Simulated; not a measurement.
# MgO(001) slab, 2 layers: from the cell to its phonons, part 2 of 2

The cell of MgO(001) slab, 2 layers is at rest. What are its phonons? After the zone centre comes a 4×4×1 q mesh on a 8×8×1 k mesh.

DFT PBEsol, scalar-relativistic, plane waves, PAW.

So far. Step 2 (Linear response at the zone centre): Before it was imposed, the acoustic sum rule was missed by 3.1e-4 eV/Å² and the charge sum rule by 0.0037 e. Small misses are needed for a sound result but don't prove that mesh and cutoff are converged. The lowest optical mode is real, 215 cm⁻¹.

**3. Response at finite wavevector**

Stability and thermal properties need the whole zone. Linear response on a 4×4×1 q mesh gives force constants as far as a supercell of that size would, and the tensors from the zone-centre run are typed in so that the long-range dipole term is interpolated apart.

input.yaml reads:

```yaml
crystal:
  lattice:
    - [2.0341826175, 2.0341826175, 0.0]
    - [-2.0341826175, 2.0341826175, 0.0]
    - [0.0, 0.0, 28.01000518]
  atoms:
    - { symbol: Mg, position: [0.0, 0.0, 0.232073051] }
    - { symbol: Mg, position: [0.5, 0.5, 0.307198538] }
    - { symbol: O, position: [0.5, 0.5, 0.2302256323] }
    - { symbol: O, position: [0.0, 0.0, 0.3090459566] }
  periodic: [true, true, false]
kpoints:
  mp_grid: { grid: [8, 8, 1] }
hamiltonian:
  xc: pbesol
scf:
  occupations: { method: fixed }
output:
  eigenvalues: true
phonons:
  method: dfpt
  qmesh: [4, 4, 1]
  temperatures: { t_max: 1000, t_step: 50 }
  qpath:
    path: [[0.0, 0.0, 0.0], [0.0, 0.5, 0.0], [0.5, 0.5, 0.0], [0.0, 0.0, 0.0]]
    npoints: 10
  isolated: true
  non_analytic_term:
    high_frequency_dielectric_tensor: [[1.4121, 0.0, 0.0], [0.0, 1.4121, 0.0], [0.0, 0.0, 1.1406]]
    born_effective_charges:
      - { species: Mg, tensor: [[1.9952, 0.0, 0.0], [0.0, 1.9952, 0.0], [0.0, 0.0, 0.5113]] }
      - { species: Mg, tensor: [[1.9952, 0.0, 0.0], [0.0, 1.9952, 0.0], [0.0, 0.0, 0.5113]] }
      - { species: O, tensor: [[-1.9952, 0.0, 0.0], [0.0, -1.9952, 0.0], [0.0, 0.0, -0.5113]] }
      - { species: O, tensor: [[-1.9952, 0.0, 0.0], [0.0, -1.9952, 0.0], [0.0, 0.0, -0.5113]] }
    source: "zone-centre run at this cell"
```

On the command line:

```sh
> dft run input.yaml --threads 8 --pin off --max-ram 14336MiB --backend cpu --events-out ev --progress --plain --runs-dir out
```

Numbers of over 12 decimals in the logs are rounded to 6 here.

The program printed:

```text
Warning: phonons: the dynamical matrix that this run interpolates holds no multipole term above the dipole-dipole one, and a site of this crystal is no centre of inversion, so its interpolated transverse optical and acoustic branches and sound speeds can stay off near Gamma, and the density of states and the thermodynamics with them. What a run solves at a wave vector of phonons.qpoints, Gamma apart, where the deck admits one, is free of this, and under fd what a larger phonons.supercell samples
[...]
Crystal: 4 atoms, lattice volume = 231.805 Å³
Basis set: ecut = 420 eV, 4521 PW (Γ), exchange–correlation on 40×40×384 points (8 copies of the dense FFT grid, shifted against one another)
Bands: 20, of which v1, the nominal top of the filled ones, is band 16 counted from 1 (15 counted from 0)
Symmetry: 16 space group operations
k-points: 15 of 64 (irreducible under 8 space group operations)
[...]
SCF iter   1: F=—  HF=-4950.771014 eV  |F-HF|=—  |Δ(HF+E_count)|=         —  Δρ=5.85e-3  dr2=6.35e-2  ethr=1.77e-3  ⟨swp⟩=6.9  Hψ=1463  notcnv=0  defer=30
[...]
SCF iter   9: F=-4950.755549 eV  HF=-4950.755549 eV  |F-HF|=2.09e-11  |Δ(HF+E_count)|=  5.82e-11  Δρ=3.65e-8  dr2=1.80e-12  ethr=1.00e-12  ⟨swp⟩=21.8  Hψ=2818  notcnv=0
SCF 1 converged in 9 iterations: F = -4950.755549 eV  dr2 = 1.80e-12
[...]
NSCF: frozen V_eff on 15 k-points
[...]
DFPT response loops at q = (0, 0, 0) (fractional): preconditioner auto → none (the input reference at scf.mixing.eps_inf says where Resta's filter doesn't serve); β = 0.50; Broyden in place of MSR1
[...]
SCF converged after 9 iterations
Free energy (F): -4950.755549 eV
[...]
Internal energy: -4950.755549 eV  (E = F + TS)
E sigma→0 (E₀):  -4950.755549 eV
Fermi energy:    -5.275048 eV
[...]
--- Band table (eV; the first three rows and the last of 15) ---
  k-point 0: bands = [... 12 lower, -5.8559, -5.8559, -5.2750, -5.2750, -1.6669 (-1.6669°), -0.7956 (-0.7962°), 0.2382, 0.4428]
  k-point 1: bands = [... 12 lower, -5.9036, -5.8299, -5.8181, -5.2919, -1.2181 (-1.2181°), -0.5898 (-0.5902°), 0.5516, 0.7096]
  k-point 2: bands = [... 12 lower, -6.8468, -5.7573, -5.7421, -5.3427, -0.2281 (-0.2282°), -0.0092 (-0.0093°), 1.4414, 1.5036]
  k-point 14: bands = [... 12 lower, -7.3496, -7.3496, -5.8672, -5.8672, 4.0659, 4.0659, 4.7451, 4.7451]
  ° read free of the cell's end (the report's vacuum.weakly_bound_levels)
--- Phonons (Γ-DFPT): 8 representative perturbations + reference (Σ response iterations 29) ---
  ASR residual: 4.504e-4 → 0.000e0 eV/Å²; symmetrization residual: 5.971e-6 eV/Å²
[...]
ASR residual per site (eV/Å²): 2.48e-4 4.50e-4 1.29e-4 4.81e-5
[...]
--- Phonons (arbitrary-q DFPT): 6 irreducible q on the 4×4×1 mesh ---
  q = [0.0000, 0.0000, 0.0000] (star 1, of the zone-centre solve; hermiticity 1.10e-6, symmetrization 1.84e-13, taken by the last average 3.54e-6): -0.00 -0.00 0.00 215.46 215.46 288.38 471.53 489.23 489.23 505.28 505.28 550.69
  q = [0.0000, 0.2500, 0.0000] (star 4, 8 solved perturbations in 416 linear systems a pass and spin channel, the states on 64 of 64 k-point pairs; hermiticity 6.50e-7, symmetrization 4.00e-11, taken by the last average 2.69e-6): 115.41 173.79 254.11 259.18 328.81 338.13 411.66 412.41 456.81 465.22 596.34 678.02
[...]
q = [0.2500, 0.2500, 0.0000] (star 4, 12 solved perturbations on 36 of 64 k-point pairs; hermiticity 8.70e-7, symmetrization 8.51e-11, taken by the last average 2.23e-6): 150.39 258.34 261.12 295.62 349.21 368.48 387.80 412.21 524.73 538.44 547.72 611.93
[...]
sum rule: each row above includes the acoustic sum rule's correction from the zone centre's row sums; it moved no ω² by more than (2.24 cm⁻¹)²
  mesh force constants: q→R imaginary residual 1.75e-18; ASR residual 4.504e-4 → 0.000e0 eV/Å²; symmetrization residual 1.243e-14 eV/Å²
  interpolated dispersion: 31 rows × 12 modes
  density of states and harmonic sums: on the 24×24×1 q-mesh, interpolated from the force constants of a 4×4×1 supercell (with the dipole–dipole term of supplied tensors)
  largest difference from the sums on the solved wave vectors: F 4.12e-2 eV, S 5.70e-5 and C_V 1.56e-5 eV/K
  zero-point energy: 0.288246 eV/cell   skipped modes (ω ≤ 0): 3   left out of the sums: 4.34e-4 of the cell's modes: C_V's classical limit lies that fraction below 3 k_B per atom; for a crystal, a wire or a layer, F and S can be off by more, and a phonons.interpolated_qmesh denser along its periods is the remedy for the sampling
```

Elapsed: 85 s, on 8 threads of Arm Neoverse V2, shared host; peak memory 1.2 GiB.

Numbers from this step:

```
sum-rule residual before enforcement                    : 4.50e-4 eV/Å²
lowest frequency on the path                            : 0 cm⁻¹
highest frequency on the path or at a solved wavevector : 681.3 cm⁻¹
mean frequency                                          : 387 cm⁻¹
lowest mode on the q mesh (acoustic modes at Γ apart)   : 115.4 cm⁻¹
zero-point energy per atom                              : 72.06 meV
heat capacity at 300 K                                  : 18.59 J/(mol atoms K)
vibrational entropy at 300 K                            : 15.26 J/(mol atoms K)
```

Frequencies (cm⁻¹) solved at each irreducible wavevector; negative means imaginary. Frequencies by wavevector, by row:

```csv
q in reciprocal lattice units,star,mode 1,mode 2,mode 3,mode 4,mode 10,mode 11,mode 12
0 0 0,1,0,0,0,215.5,505.3,505.3,550.7
0 0.25 0,4,115.4,173.8,254.1,259.2,465.2,596.3,678
0 -0.5 0,2,254.2,254.2,298.8,298.8,514,599.6,599.6
0.25 0.25 0,4,150.4,258.3,261.1,295.6,538.4,547.7,611.9
0.25 -0.5 0,4,238.7,238.7,277.5,277.5,506.8,580.9,580.9
-0.5 -0.5 0,1,228,228,271.8,271.8,558.6,586.6,586.6
```

Interpolated from a 4×4×1 q mesh, with the LO-TO term (at Γ the limit along the path; where Γ stands inside the path, tables give the limit on arrival). The phonon branches at the labelled points (cm⁻¹):

```csv
point,branch 1,branch 2,branch 3,branch 4,branch 9,branch 10,branch 11,branch 12
Γ,0,0,0,216,489,505,505,551
halfway,115,174,254,259,457,465,596,678
X,254,254,299,299,514,514,600,600
halfway,239,239,278,278,507,507,581,581
M,228,228,272,272,559,559,587,587
halfway,150,258,261,296,525,538,548,612
Γ,0,0,0,216,489,505,505,551
```

Tetrahedra on a 24×24×1 mesh, mean over bins of 10 cm-1. Interpolated from a 4×4×1 q mesh. Phonon density of states against wavenumber; read off at these points:

```csv
wavenumber (cm⁻¹),phonon density of states (1/cm⁻¹/cell)
5,6.9e-4
35,0.00194
65,0.00303
105,0.00436
135,0.00558
165,0.00711
195,0.00955
235,0.0241
255,0.0523
265,0.0367
295,0.0469
325,0.0355
365,0.0198
395,0.0165
425,0.0321
455,0.0333
495,0.0308
525,0.0191
555,0.0146
575,0.0474
585,0.0470
625,0.00752
655,0.00866
685,3.3e-4
```

The partial phonon density of states has structure finer than the step of the table below, so its rows give means over 20 cm⁻¹, whole bins alone (the curve runs from -10 to 725 cm⁻¹). Peaks (cm⁻¹: height): Mg 253.6: 0.0329, 433.9: 0.0206, 498.6: 0.0136; O 272.0: 0.0303, 443.1: 0.0155, 512.5: 0.0174, 577.2: 0.0430.

Phonopy on the run's constants, 19x19x1 mesh, Gaussian sigma 5.3 cm-1. Interpolated from a 4×4×1 q mesh. The partial phonon density of states by wavenumber; means over each step; values in 1/cm⁻¹/cell:

| wavenumber (cm⁻¹) | Mg | O |
| --- | --- | --- |
| 0 | 7.8e-4 | 5.1e-4 |
| 20 | 6.8e-4 | 4.5e-4 |
| 40 | 0.00112 | 7.4e-4 |
| 60 | 0.00192 | 0.00127 |
| 80 | 0.00189 | 0.00125 |
| 100 | 0.00246 | 0.00164 |
| 120 | 0.00296 | 0.00195 |
| 140 | 0.00324 | 0.00209 |
| 160 | 0.00463 | 0.00289 |
| 180 | 0.00480 | 0.00264 |
| 200 | 0.00708 | 0.00336 |
| 220 | 0.0144 | 0.00417 |
| 240 | 0.0239 | 0.00434 |
| 260 | 0.0294 | 0.0135 |
| 280 | 0.0193 | 0.0256 |
| 300 | 0.0187 | 0.0139 |
| 320 | 0.0169 | 0.0102 |
| 340 | 0.0171 | 0.00998 |
| 360 | 0.0108 | 0.00646 |
| 380 | 0.00880 | 0.00670 |
| 400 | 0.00792 | 0.0110 |
| 420 | 0.0144 | 0.0137 |
| 440 | 0.0195 | 0.0147 |
| 460 | 0.0145 | 0.0140 |
| 480 | 0.00849 | 0.0118 |
| 500 | 0.0124 | 0.0152 |
| 520 | 0.00737 | 0.0154 |
| 540 | 0.00266 | 0.0106 |
| 560 | 0.00475 | 0.0159 |
| 580 | 0.00530 | 0.0340 |
| 600 | 0.00365 | 0.0121 |
| 620 | 0.00219 | 0.00619 |
| 640 | 0.00207 | 0.00442 |
| 660 | 0.00179 | 0.00350 |
| 680 | 0.00175 | 0.00310 |
| 700 | 4.2e-4 | 7.2e-4 |

Harmonic thermodynamic functions per atom, from the density of states. Interpolated from a 4×4×1 q mesh. Thermodynamic functions, by row:

| T (K) | F_vib (meV/atom) | S (J/mol-atom/K) | C_V (J/mol-atom/K) |
| --- | --- | --- | --- |
| 0 | 72.06 | 0 | 0 |
| 100 | 71.33 | 2.261 | 5.021 |
| 200 | 65.83 | 8.643 | 13.81 |
| 300 | 53.38 | 15.26 | 18.59 |
| 400 | 34.52 | 20.97 | 20.98 |
| 500 | 10.22 | 25.8 | 22.27 |
| 600 | -18.72 | 29.94 | 23.03 |
| 700 | -51.65 | 33.52 | 23.51 |
| 800 | -88.07 | 36.69 | 23.83 |
| 900 | -127.6 | 39.51 | 24.05 |
| 1000 | -169.9 | 42.05 | 24.22 |

Symmetry leaves 6 wavevectors to solve. The lowest mode among them, the acoustic zeros apart, lies at q = (0, 0.25, 0) and is real, 115 cm⁻¹.

**4. Summary of results**

| Item | Value |
| --- | --- |
| space group (within 0.01 Å) | P4/nmm |
| area per atom | 2.07 Å² |
| gap on the k-mesh | 3.61 eV |
| highest optical mode at the zone centre (no LO-TO term) | 551 cm⁻¹ |
| lowest optical zone-centre mode | 215 cm⁻¹ |
| largest Born charge (third of the trace) | 1.50 e |
| lowest mode on the q mesh (acoustic modes at Γ apart) | 115 cm⁻¹ |
| highest frequency on the path or at a solved wavevector | 681 cm⁻¹ |
| zero-point energy per atom | 72.1 meV |
| heat capacity at 300 K | 18.6 J/(mol atoms K) |
| vibrational entropy at 300 K | 15.3 J/(mol atoms K) |
| imaginary modes on the 4×4×1 q mesh | none |

**Reading.** The structure is a minimum as far as tested: no mode is imaginary at the 6 irreducible wavevectors of the 4×4×1 mesh, and the softest away from the acoustic zeros lies at 115 cm⁻¹. Without the field, the optical modes at Γ span 215 to 551 cm⁻¹. The strongest infrared line is at 489 cm⁻¹. In a sheet or slab the interpolated bending branch near Γ is rough, since the rotational sum rule isn't imposed. Dielectric tensors refer to the cell with its vacuum. The starting cell was built on a prototype and not taken from a measurement. These are harmonic frequencies at zero temperature: anharmonic shifts, linewidths and thermal expansion are left out.

[Logs are printed without paths, hosts, clocks, repeated set-up lines and the standing remarks that a program may print on its own settings, such as how far it seeks lower states.]

[Hosts, paths, dates, database ids (printed as entryN), source tags and the programs' standing remarks are cut or masked in the printed files.]
